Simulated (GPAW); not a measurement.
Records of electronic-structure calculations.

A Mn chain with one P atom in line: transmission at several levels. The cell holds 13 atoms: 12 Mn and 1 P. Its edges and angles: a = 9.000 Å, b = 9.000 Å, c = 31.925 Å, α = 90.0°, β = 90.0°, γ = 90.0°. Regions: left lead, 6 atoms (6 Mn); channel, 1 atom (1 P); right lead, 6 atoms (6 Mn). Vacuum lies along a and b. The structure is stacked along c, and the current runs across the ab planes. The calculation used GPAW LCAO, PAW setups; Landauer transmission from Green's functions with principal layers (ASE), zero bias (and 1 further level or step) in GPAW 26.7.0, with DZP basis, PBE, grid spacing 0.18 Å, smearing width 0.1 eV, energies (-2, 2, 0.05) eV, broadening 0.0001 eV, 1×1×3 SCF mesh, 11 k-points along the leads, period 10 Å, temperature 500 K, bias (0.1, 0.2, 0.5, 1, 1.5, 2) V, collinear spin, starting moments on Mn, summing to 48 μB in one of its runs. The conductance is 0.684 G₀ and the transmission at the Fermi level, mean of the spins is 0.661. It took 6 runs, 32 min in all on 1 thread of Arm Neoverse V2, shared host (the runs of this entry). In the dzp basis the junction conducts 0.684 G₀ at 500 K, with T = 0.661 as the mean of the two spins at the Fermi level; no smaller basis tried comes within 10 % of that conductance. The current is spin polarised: -21 % at the Fermi level, counted as (up - down)/(up + down). The geometry was built from estimated bond lengths and not relaxed, so the numbers describe this model structure. The currents use the zero-bias T(E) throughout, which holds only while the bias is small against the distance to the nearest feature. One magnetic start was tried; another order may lie lower. Within about eight thermal energies of the Fermi level ln T(E) bends sharply from one computed energy to the next, or the lead's channel count changes, so the thermal averages, above all the thermopower, rest on an interpolation that may be rough.

[Hosts, paths, dates, database ids (printed as entryN), source tags and the programs' standing remarks are cut or masked in the printed files.]
